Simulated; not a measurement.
# Simulated STM of Zr2CO2 MXene, 2 layers, AB, part 3 of 3

Aim: Tersoff-Hamann images and vacuum spectra of Zr2CO2 MXene, 2 layers, AB.

Plane-wave DFT, r2SCAN-D4, built-in PAW (the session's first sound run).

So far. Step 2 (Relaxation): The lattice constant a goes from 3.289 to 3.297 Å. Step 3 (Images and spectra): Over the biases and setpoints the corrugation runs from 0.013 to 0.31 Å.

## 4. Another functional: hamiltonian.xc = "lda"

This step: plane-wave DFT, LDA, built-in PAW; Tersoff-Hamann images, but for the change named below.

The geometry is kept and the functional is LDA; other changes against the main runs: but for the change named below files, cutoff 500 → 420 and no dispersion term, which doesn't act on the electrons.

input.yaml reads:

```yaml
crystal:
  lattice:
    - [3.2974306349, 0.0, 0.0]
    - [-1.6487153174, 2.855658697, 0.0]
    - [0.0, 0.0, 29.4694111163]
  atoms:
    - { symbol: O, position: [0.3333333333, 0.6666666667, 0.2884346744] }
    - { symbol: Zr, position: [0.6666666667, 0.3333333333, 0.3192020408] }
    - { symbol: C, position: [0.0, 0.0, 0.366642894] }
    - { symbol: Zr, position: [0.3333333333, 0.6666666667, 0.4140762699] }
    - { symbol: O, position: [0.6666666667, 0.3333333333, 0.4448049851] }
    - { symbol: O, position: [0.6666666667, 0.3333333333, 0.5551950149] }
    - { symbol: Zr, position: [0.0, 0.0, 0.5859237301] }
    - { symbol: C, position: [0.3333333333, 0.6666666667, 0.633357106] }
    - { symbol: Zr, position: [0.6666666667, 0.3333333333, 0.6807979592] }
    - { symbol: O, position: [0.0, 0.0, 0.7115653256] }
kpoints:
  mp_grid: { grid: [24, 24, 1] }
hamiltonian:
  xc: lda
scf:
  occupations: { method: fermi_dirac, width: 0.05 }
  convergence: { dr2_threshold: 1.0e-09 }
  n_extra_bands: 18
efield:
  axis: 3
  dipole_correction: true
  ramp_position: 0.97
  ramp_width: 0.06
output:
  band_densities: [{ e_range: [-2.0, 0] }, { e_range: [0, 2.0] }]
  write_potential: true
  write_density: true
  volumetric_format: npy
```

Launch:

```
$ dft run input.yaml --threads 4 --pin off --max-ram 6144MiB --backend cpu --events-out ev --progress --plain --runs-dir out
```

Numbers of over 12 decimals in the logs are rounded to 6 here.

What it wrote:

```text
[...]
Crystal: 10 atoms, lattice volume = 277.494 Å³
Basis set: ecut = 420 eV, 5511 PW (Γ)
Bands: 58, of which v1, the nominal top of the filled ones, is band 40 counted from 1 (39 counted from 0)
Symmetry: 6 space group operations
k-points: 61 of 576 (time reversal used)
[...]
SCF iter   1: F=—  HF=-19029.408576 eV  |F-HF|=—  |Δ(HF+E_count)|=         —  Δρ=1.05e-2  dr2=3.25e-1  ethr=1.77e-3  p=0.000 e·Å  D=4.86e-14 V/Å  ΔV_dip=-0.00 eV  dr2_dipole=5.83e-8  V_vac-E_F(+/−)=5.06/5.06 eV  ⟨swp⟩=6.7  Hψ=14707  notcnv=0  defer=336
[...]
SCF iter  13: F=-19029.348638 eV  HF=-19029.348638 eV  |F-HF|=2.18e-11  |Δ(HF+E_count)|=  3.64e-11  Δρ=1.30e-7  dr2=8.14e-11  ethr=1.25e-12  p=-0.000 e·Å  D=-1.79e-7 V/Å  ΔV_dip=0.00 eV  dr2_dipole=7.11e-12  V_vac-E_F(+/−)=5.16/5.16 eV  ⟨swp⟩=14.3  Hψ=12853  notcnv=0
SCF 1 converged in 13 iterations: F = -19029.348638 eV  dr2 = 8.14e-11
[...]
SCF converged after 13 iterations
Free energy (F): -19029.348638 eV
[...]
Internal energy: -19029.348632 eV  (E = F + TS)
E sigma→0 (E₀):  -19029.348635 eV
Entropy (-TS):   -0.000006 eV (-0.001 meV/atom)
Fermi energy:    3.094680 eV
Dipole field:    D = 0.000003 V/Å  (p = 0.000004 e·Å, saw-weighted, corrected)
Work function:   Φ+ = 5.1572 eV   Φ− = 5.1573 eV
[...]
--- Band table (eV; the first three rows and the last of 61) ---
  k-point 0: bands = [... 36 lower, 2.6736, 2.6736, 2.6805, 2.6805, 4.4364, 4.4364, 4.4389, 4.4389, ... 14 higher]
  k-point 1: bands = [... 36 lower, 2.5098, 2.5193, 2.5944, 2.6011, 4.4800, 4.4819, 4.5333, 4.5356, ... 14 higher]
  k-point 2: bands = [... 36 lower, 2.1176, 2.1318, 2.4039, 2.4105, 4.4386, 4.4500, 4.7706, 4.7721, ... 14 higher]
  k-point 60: bands = [... 36 lower, 0.3715, 0.4154, 0.4154, 0.4980, 4.6961, 4.6961, 5.6027, 5.6027, ... 14 higher]
--- Band densities, each state counted as filled ---
  window                                       electrons  max residual (eV)  cut levels
  e_range: [-2, 0]                              5.875000             4.0e-6           0
  e_range: [0, 2]                               4.555556             4.8e-4           0
```

Wall time 31 s (4 threads of Arm Neoverse V2, shared host); peak memory 1.3 GiB; 2 min of CPU time.

Numbers from this step:

| Quantity | Value |
| --- | --- |
| dipole along the normal | 4.39e-6 e·Å |
| decay constant at -2 V | 1.364 Å⁻¹ |
| decay constant at +2 V | 1.107 Å⁻¹ |

Tip height over the top atom over a1 and a2. Constant current at the density 1.008e-05 e/Å^3, sample bias -2 V.

Ten even steps from '_' (2.91 Å) to '@' (3.10 Å):
```
@@@@@@%%%%##**++==--::::::::--==++**##%%%%@@@@@@
@@@@%%%%##**++==----::::::----==++**##%%%%@@@@@@
@@%%%%##**++++==--::::::::--==++++**##%%%%@@@@@@
%%%%##****++==----::::::----==++****##%%%%%%%%%%
####**++++==----::::::::----==++++**####%%%%%%%%
****++++==----::::::::::----==++++****##########
++++====----::::::::::::----====++++************
====------::::::::::::::------====++++++++++++++
------::::::::::::::::::::------================
--::::::::::::::::::::::::::--------------------
::::::::::::::::::::::::::::::::::::::::::::::::
::::::::----------::::::::::..................::
::::----------------::::::........____........::
------==========------::......__________......::
--====++++++++====----::....____________....::--
==++++++**++++++====--::....__________....::--==
++************++++==--::..____________..::--==++
**##########****++==--::..__________..::--==++**
##%%%%%%%%####**++==--::....____....::--==++**##
%%%%%%%%%%%%##**++==--::..........::--==++**##%%
@@@@@@@@%%%%##**++==--::........::--==++**##%%%%
@@@@@@@@%%%%##**++==--::......::--==++**##%%%%@@
@@@@@@@@%%%%##**++==--::::::::--==++**##%%%%@@@@
@@@@@@@@%%##**++==----::::::----==++**##%%@@@@@@
```
Columns: a1 from 0 to 0.958; rows upwards: a2 from 0 to 0.958.

Tip height over the top atom over a1 and a2. Constant current at the density 1.710e-05 e/Å^3, sample bias +2 V.

Ten even steps from '0' (2.93 Å) to '9' (3.04 Å):
```
999887655444444556788999
998876544333334456788999
988765433222233456788999
887654322111223456788999
876543211001123456788888
765432100000123456788888
654321000000123456788887
654321000001234567788877
543210000001234567888876
543210000012345677888776
543211001123456778888776
543221112234567788988776
543322223345677899998776
544333334456778999998776
554444445567789999998776
655555556677899999998776
666666667778899999988777
777777777888999999988877
888888888888899998888888
888888888888888888888888
999998888877777777888889
999998887777777777788899
999998877666666667788999
999988766555555566788999
```
Columns: a1 from 0 to 0.958; rows upwards: a2 from 0 to 0.958.

The gap is 0.90 eV.

## 5. Another functional: hamiltonian.xc = "rpbe"

This step: plane-wave DFT, RPBE, built-in PAW; Tersoff-Hamann images, but for the change named below.

The geometry is kept and the functional is RPBE; other changes against the main runs: but for the change named below files, cutoff 500 → 420 and no dispersion term, which doesn't act on the electrons.

input.yaml: that of step 4 with these lines changed.

```diff
@@ -19,3 +19,3 @@
 hamiltonian:
-  xc: lda
+  xc: rpbe
 scf:
```

What it wrote:

```text
[...]
Crystal: 10 atoms, lattice volume = 277.494 Å³
Basis set: ecut = 420 eV, 5511 PW (Γ)
Bands: 58, of which v1, the nominal top of the filled ones, is band 40 counted from 1 (39 counted from 0)
Symmetry: 6 space group operations
k-points: 61 of 576 (time reversal used)
[...]
SCF iter   1: F=—  HF=-19556.155946 eV  |F-HF|=—  |Δ(HF+E_count)|=         —  Δρ=4.10e-3  dr2=8.32e-2  ethr=1.77e-3  p=0.000 e·Å  D=4.86e-14 V/Å  ΔV_dip=-0.00 eV  dr2_dipole=3.20e-8  V_vac-E_F(+/−)=4.69/4.69 eV  ⟨swp⟩=6.2  Hψ=14601  notcnv=0  defer=311
[...]
SCF iter  12: F=-19556.143677 eV  HF=-19556.143677 eV  |F-HF|=5.64e-10  |Δ(HF+E_count)|=  1.75e-10  Δρ=3.85e-7  dr2=7.74e-10  ethr=1.25e-12  p=0.000 e·Å  D=1.24e-6 V/Å  ΔV_dip=-0.00 eV  dr2_dipole=2.03e-10  V_vac-E_F(+/−)=4.61/4.61 eV  ⟨swp⟩=14.1  Hψ=15156  notcnv=0
SCF 1 converged in 12 iterations: F = -19556.143677 eV  dr2 = 7.74e-10
[...]
SCF converged after 12 iterations
Free energy (F): -19556.143677 eV
[...]
Internal energy: -19556.143674 eV  (E = F + TS)
E sigma→0 (E₀):  -19556.143675 eV
Entropy (-TS):   -0.000003 eV (-0.000 meV/atom)
Fermi energy:    3.619730 eV
Dipole field:    D = -0.000015 V/Å  (p = -0.000023 e·Å, saw-weighted, corrected)
Work function:   Φ+ = 4.6087 eV   Φ− = 4.6083 eV
[...]
--- Band table (eV; the first three rows and the last of 61) ---
  k-point 0: bands = [... 36 lower, 3.1551, 3.1551, 3.1617, 3.1617, 5.0043, 5.0043, 5.0064, 5.0064, ... 14 higher]
  k-point 1: bands = [... 36 lower, 2.9955, 3.0044, 3.0790, 3.0855, 5.0449, 5.0468, 5.0985, 5.1005, ... 14 higher]
  k-point 2: bands = [... 36 lower, 2.6099, 2.6229, 2.8940, 2.9003, 4.9994, 5.0097, 5.3321, 5.3336, ... 14 higher]
  k-point 60: bands = [... 36 lower, 0.8504, 0.8878, 0.8878, 0.9666, 5.2775, 5.2775, 6.2162, 6.2162, ... 14 higher]
--- Band densities, each state counted as filled ---
  window                                       electrons  max residual (eV)  cut levels
  e_range: [-2, 0]                              5.666667             3.1e-6           0
  e_range: [0, 2]                               4.513889             4.9e-4           0
```

Wall time 30 s (4 threads); peak memory 1.4 GiB; 1.9 min of CPU time.

Numbers from this step:

```
dipole along the normal : -2.30e-5 e·Å
decay constant at -2 V  : 1.301 Å⁻¹
decay constant at +2 V  : 1.003 Å⁻¹
```

Tip height over the top atom over a1 and a2. Constant current at the density 1.328e-05 e/Å^3, sample bias -2 V.

Ten even steps from '0' (2.90 Å) to '9' (3.10 Å):
```
999887654332233456788999
998876544322234456788999
988766543322334566788999
887665433222334566788888
776654332222334566778888
665543322222334556677777
554433222222334455666666
444332222222334445555555
333322222222333344444444
332222222222233333333333
222222222222222222222222
222333333322222111111122
233333333332211110011112
334444444332211000001122
344555544332110000001123
455666554432110000011234
566666655432100000012345
677777665432100000123456
788887765432110011234567
888888765432111112345678
999988765432111123456788
999988765432212234567889
999988765432222345678899
999987654332223345678999
```
Columns: a1 from 0 to 0.958; rows upwards: a2 from 0 to 0.958.

Tip height over the top atom over a1 and a2. Constant current at the density 2.546e-05 e/Å^3, sample bias +2 V.

Ten even steps from '0' (2.94 Å) to '9' (3.05 Å):
```
999876654333333456678999
998776543222223456778999
987765432211223456778999
877654321111123456778888
766543211001123456678888
665432100000123456677877
654321000000123456677776
543211000001123456667666
432210000001223456666665
432110000011234456666654
332111001112334556666554
332211111223345566666554
332222222233455566665554
433333333344555666665554
444444444445556666665554
555555555555666666666555
666666666666666666666666
667776666666666666666666
777777776666666666666677
888888777666655566667778
999988876665555556667888
999988776655555556677889
999988766544444456678899
999987665443334456678999
```
Columns: a1 from 0 to 0.958; rows upwards: a2 from 0 to 0.958.

The gap is 0.98 eV.

## 6. A changed input

This step: plane-wave DFT, r2SCAN-D4, built-in PAW; Tersoff-Hamann images.

A run with a changed input: it repeats the earlier run that gave the images with kpoints.mp_grid.grid from [24, 24, 1] to [5, 5, 1]; its output block differs too.

input.yaml: that of step 5 with these lines changed.

```diff
@@ -17,5 +17,6 @@
 kpoints:
-  mp_grid: { grid: [24, 24, 1] }
+  mp_grid: { grid: [5, 5, 1] }
 hamiltonian:
-  xc: rpbe
+  xc: r2scan
+  dispersion: d4
 scf:
```

What it wrote:

```text
[...]
Crystal: 10 atoms, lattice volume = 277.494 Å³
Basis set: ecut = 500 eV, 6935 PW (Γ), exchange–correlation on 100×100×864 points (64 copies of the dense FFT grid, shifted against one another)
Bands: 58, of which v1, the nominal top of the filled ones, is band 40 counted from 1 (39 counted from 0)
Symmetry: 6 space group operations
k-points: 5 of 25 (time reversal used)
[...]
SCF iter   1: F=—  HF=-19572.036500 eV  |F-HF|=—  |Δ(HF+E_count)|=         —  Δρ=1.02e-2  dr2=4.00e-1  dr2_τ=6.50e-1  ethr=1.77e-3  p=0.000 e·Å  D=1.11e-13 V/Å  ΔV_dip=-0.00 eV  dr2_dipole=5.72e-9  V_vac-E_F(+/−)=4.77/4.77 eV  ⟨swp⟩=7.8  Hψ=1238  notcnv=0  defer=24
[...]
SCF iter  13: F=-19572.224352 eV  HF=-19572.224352 eV  |F-HF|=3.64e-12  |Δ(HF+E_count)|=  1.13e-10  Δρ=1.55e-7  dr2=8.56e-11  dr2_τ=4.96e-12  ethr=1.25e-12  p=-0.000 e·Å  D=-1.74e-8 V/Å  ΔV_dip=0.00 eV  dr2_dipole=8.56e-14  V_vac-E_F(+/−)=4.77/4.77 eV  ⟨swp⟩=14.6  Hψ=1123  notcnv=0
SCF 1 converged in 13 iterations: F = -19572.224352 eV  dr2 = 8.56e-11
[...]
SCF converged after 13 iterations
Free energy (F): -19572.224352 eV
[...]
Internal energy: -19572.224350 eV  (E = F + TS)
E sigma→0 (E₀):  -19572.224351 eV
Entropy (-TS):   -0.000002 eV (-0.000 meV/atom)
Fermi energy:    3.496065 eV
Dipole field:    D = -0.000000 V/Å  (p = -0.000001 e·Å, saw-weighted, corrected)
Work function:   Φ+ = 4.7724 eV   Φ− = 4.7724 eV
[...]
--- Band table (eV; the first three rows and the last of 5) ---
  k-point 0: bands = [... 36 lower, 2.8690, 2.8690, 2.8757, 2.8757, 5.0049, 5.0049, 5.0074, 5.0074, ... 14 higher]
  k-point 1: bands = [... 36 lower, 1.8486, 1.9071, 2.0296, 2.0343, 4.5583, 4.5871, 6.0561, 6.0638, ... 14 higher]
  k-point 2: bands = [... 36 lower, 1.3951, 1.4127, 1.7579, 1.7610, 4.1632, 4.1895, 6.4078, 6.4354, ... 14 higher]
  k-point 4: bands = [... 36 lower, 0.7576, 0.8026, 1.0710, 1.1000, 4.9948, 4.9991, 6.3086, 6.3738, ... 14 higher]
--- Band densities, each state counted as filled ---
  window                                       electrons  max residual (eV)  cut levels
  e_range: [-2, 0]                              3.360000             3.5e-6           0
  e_range: [0, 2]                               4.320000             3.4e-4           0
```

The job ended after 7 s (4 threads; peak memory 1.1 GiB).

| quantity | this run | earlier run | difference |
| --- | --- | --- | --- |
| decay constant at -2 V (Å⁻¹) | 1.334 | 1.337 | -0.0029 |
| corrugation at -2 V, setpoint from 3 Å (Å) | 0.1854 | 0.1648 | 0.021 |
| decay constant at +2 V (Å⁻¹) | 1.085 | 1.137 | -0.052 |
| corrugation at +2 V, setpoint from 3 Å (Å) | 0.1512 | 0.1334 | 0.018 |

What moves beyond 0.01 in its unit (for the dipole 0.5 % and 5e-5 e·Å, for corrugations under 0.1 Å a tenth of their size): decay constant at +2 V (-0.0516 Å⁻¹), corrugation at -2 V, setpoint from 3 Å (+0.0206 Å) and corrugation at +2 V, setpoint from 3 Å (+0.0178 Å).

The change shows in the results, which are not taken further.

## 7. The same run with other settings: efield.amplitude = 0.2

Another changed input: it repeats the earlier run that gave the images with efield.amplitude to 0.2; its output block differs too.

input.yaml: that of step 6 with these lines changed.

```diff
@@ -17,3 +17,3 @@
 kpoints:
-  mp_grid: { grid: [5, 5, 1] }
+  mp_grid: { grid: [24, 24, 1] }
 hamiltonian:
@@ -30,2 +30,3 @@
   ramp_width: 0.06
+  amplitude: 0.2
 output:
```

What it wrote:

```text
[...]
Crystal: 10 atoms, lattice volume = 277.494 Å³
Basis set: ecut = 500 eV, 6935 PW (Γ), exchange–correlation on 100×100×864 points (64 copies of the dense FFT grid, shifted against one another)
Bands: 58, of which v1, the nominal top of the filled ones, is band 40 counted from 1 (39 counted from 0)
Symmetry: 6 space group operations
k-points: 61 of 576 (time reversal used)
[...]
SCF iter   1: F=—  HF=-19572.178833 eV  |F-HF|=—  |Δ(HF+E_count)|=         —  Δρ=1.02e-2  dr2=1.13e0  dr2_τ=6.31e-1  ethr=1.77e-3  p=0.000 e·Å  D=1.11e-13 V/Å  ΔV_dip=-0.00 eV  dr2_dipole=5.73e-1  V_vac-E_F(+/−)=7.51/2.11 eV  ⟨swp⟩=7.6  Hψ=15275  notcnv=0  defer=323
[...]
SCF iter  18: F=-19572.289307 eV  HF=-19572.289307 eV  |F-HF|=5.35e-10  |Δ(HF+E_count)|=  7.89e-10  Δρ=2.21e-7  dr2=5.33e-10  dr2_τ=1.25e-11  ethr=1.00e-12  p=0.114 e·Å  D=7.44e-2 V/Å  ΔV_dip=-2.19 eV  dr2_dipole=7.05e-11  V_vac-E_F(+/−)=6.37/3.16 eV  ⟨swp⟩=4.5  Hψ=10476  notcnv=0
SCF 1 converged in 18 iterations: F = -19572.289307 eV  dr2 = 5.33e-10
[...]
SCF converged after 18 iterations
[...]
Free energy (F): -19572.289307 eV
[...]
Internal energy: -19572.289295 eV  (E = F + TS)
E sigma→0 (E₀):  -19572.289301 eV
Entropy (-TS):   -0.000012 eV (-0.001 meV/atom)
Fermi energy:    3.438586 eV
Dipole field:    D = 0.074413 V/Å  (p = 0.114114 e·Å, saw-weighted, corrected)
Work function:   not extracted (applied field tilts the vacuum); planar V_es + V_field profile in the machine report
[...]
--- Band table (eV; the first three rows and the last of 61) ---
  k-point 0: bands = [... 36 lower, 2.6139, 2.6139, 3.0893, 3.0893, 4.7601, 4.7601, 5.1822, 5.2355, ... 14 higher]
  k-point 1: bands = [... 36 lower, 2.4600, 2.5416, 2.9353, 3.0170, 4.7988, 4.8524, 5.1724, 5.2744, ... 14 higher]
  k-point 2: bands = [... 36 lower, 2.0810, 2.3619, 2.5543, 2.8373, 4.7567, 5.0861, 5.2313, 5.2762, ... 14 higher]
  k-point 60: bands = [... 36 lower, 0.2788, 0.7294, 0.7430, 0.7504, 5.0340, 5.5086, 5.9616, 6.0023, ... 14 higher]
--- Band densities, each state counted as filled ---
  window                                       electrons  max residual (eV)  cut levels
  e_range: [-2, 0]                              4.381944             3.4e-6           0
  e_range: [0, 2]                               4.274306             4.7e-4           0
```

The job ended after 87 s (4 threads; peak memory 2 GiB).

This step gave:

* dipole along the normal: 0.1141 e·Å
* decay constant at -2 V: 1.444 Å⁻¹
* decay constant at +2 V: 1.286 Å⁻¹

Tip height over the top atom over a1 and a2. Constant current at the density 7.458e-06 e/Å^3, sample bias -2 V.

Ten even steps from '0' (2.91 Å) to '9' (3.10 Å):
```
9998876543222223456788999
9988765443222234456788999
9887765432222234567788999
8877654332222334567788888
7766543322222334566778888
6655433222222334556677777
5544332221222334455666666
4443322211222334445555555
4332222111222233444444444
3222222222222223333333333
2222222222222222222222222
2222222222222222221112222
2222333332222211111111112
2233333333222111000001112
3344444443322110000001122
4445555444322100000001223
4556665544322100000012234
5667766554321100000112345
6777776654321100001123456
7888877654321100011234567
8888887654322111122345678
9999887654322111223456788
9999887654322112234567889
9999887654322222345678899
9999876544322223445678999
```
Columns: a1 from 0 to 0.96; rows upwards: a2 from 0 to 0.96.

Tip height over the top atom over a1 and a2. Constant current at the density 9.465e-06 e/Å^3, sample bias +2 V.

Ten even steps from '0' (2.92 Å) to '9' (3.05 Å):
```
9988776554444444556778899
9887665443333334456678899
8876654332222233456678899
8766543221111223456678888
7765432111011123456778888
7654321100001123456778887
6543211000001123456778877
6543210000001234566778776
5432110000011234567788776
5432100000012345677888776
5432110001123456778888776
5432111111234567788888776
5432211122345677899998776
5433222233456778999998776
5443333344567789999998776
5544444455677899999998776
6555555566778999999998776
6666666667788999999988776
7766677777888999999888777
7777777778888999998888777
8888888888888888888888888
8888888877777777777778888
9999888777777777777778889
9999887766666666666778899
9998877665555555566778899
```
Columns: a1 from 0 to 0.96; rows upwards: a2 from 0 to 0.96.

| quantity | this run | earlier run | difference |
| --- | --- | --- | --- |
| dipole along the normal (e·Å) | 0.1141 | 1.98e-5 | 0.11 |
| decay constant at -2 V (Å⁻¹) | 1.444 | 1.337 | 0.11 |
| corrugation at -2 V, setpoint from 3 Å (Å) | 0.1906 | 0.1648 | 0.026 |
| decay constant at +2 V (Å⁻¹) | 1.286 | 1.137 | 0.15 |
| corrugation at +2 V, setpoint from 3 Å (Å) | 0.1318 | 0.1334 | -0.0016 |

The applied field differs between the two, so the dipoles differ in any case.

Besides the dipole, what moves beyond 0.01 in its unit (for the dipole 0.5 % and 5e-5 e·Å, for corrugations under 0.1 Å a tenth of their size): decay constant at +2 V (+0.15 Å⁻¹), decay constant at -2 V (+0.108 Å⁻¹) and corrugation at -2 V, setpoint from 3 Å (+0.0258 Å).

## 8. Outcome

```
filled states, sample bias -0.8 V, setpoint the mean density at 3 Å : corrugation 0.12 Å, highest 0.8 Å off the nearest upper atom (Zr)
filled states, sample bias -0.8 V, setpoint the mean density at 5 Å : corrugation 0.013 Å, highest over Zr
filled states, sample bias -2 V, setpoint the mean density at 3 Å   : corrugation 0.16 Å, highest over O
filled states, sample bias -2 V, setpoint the mean density at 5 Å   : corrugation 0.024 Å, highest over O
filled states, sample bias -3 V, setpoint the mean density at 3 Å   : corrugation 0.22 Å, highest over O
filled states, sample bias -3 V, setpoint the mean density at 5 Å   : corrugation 0.039 Å, highest over O
empty states, sample bias +0.8 V, setpoint the mean density at 3 Å  : corrugation 0.21 Å, highest over O
empty states, sample bias +0.8 V, setpoint the mean density at 5 Å  : corrugation 0.27 Å, highest over C
empty states, sample bias +2 V, setpoint the mean density at 3 Å    : corrugation 0.13 Å, highest over Zr
empty states, sample bias +2 V, setpoint the mean density at 5 Å    : corrugation 0.023 Å, highest over C
empty states, sample bias +3 V, setpoint the mean density at 3 Å    : corrugation 0.31 Å, highest over Zr
empty states, sample bias +3 V, setpoint the mean density at 5 Å    : corrugation 0.076 Å, highest over Zr
```

**Reading.** The bright spots lie over a point to the side of Zr or, by bias and height, over Zr or, by bias and height, over O in the filled states and over O or, by bias and height, over C or, by bias and height, over Zr in the empty states, with corrugations from 0.013 to 0.31 Å. Between 3 and 5 Å the density falls as exp(−2κz) with κ from 1.01 to 1.43 Å⁻¹, so the current drops by a factor of 7.6 to 17 per ångström. Biases count from the Fermi level of the run, which lies in the gap, so windows that don't reach a band edge give no image. The Tersoff-Hamann model takes an s-wave tip and leaves out forces between tip and sample. Spin-orbit coupling is left out. The MXene's terminations sit over the metal atoms of its far layer; the site over carbon or nitrogen, which some compounds prefer, was not run.

[Logs are printed without paths, hosts, clocks, repeated set-up lines and the standing remarks that a program may print on its own settings, such as how far it seeks lower states.]

[Hosts, paths, dates, database ids (printed as entryN), source tags and the programs' standing remarks are cut or masked in the printed files.]
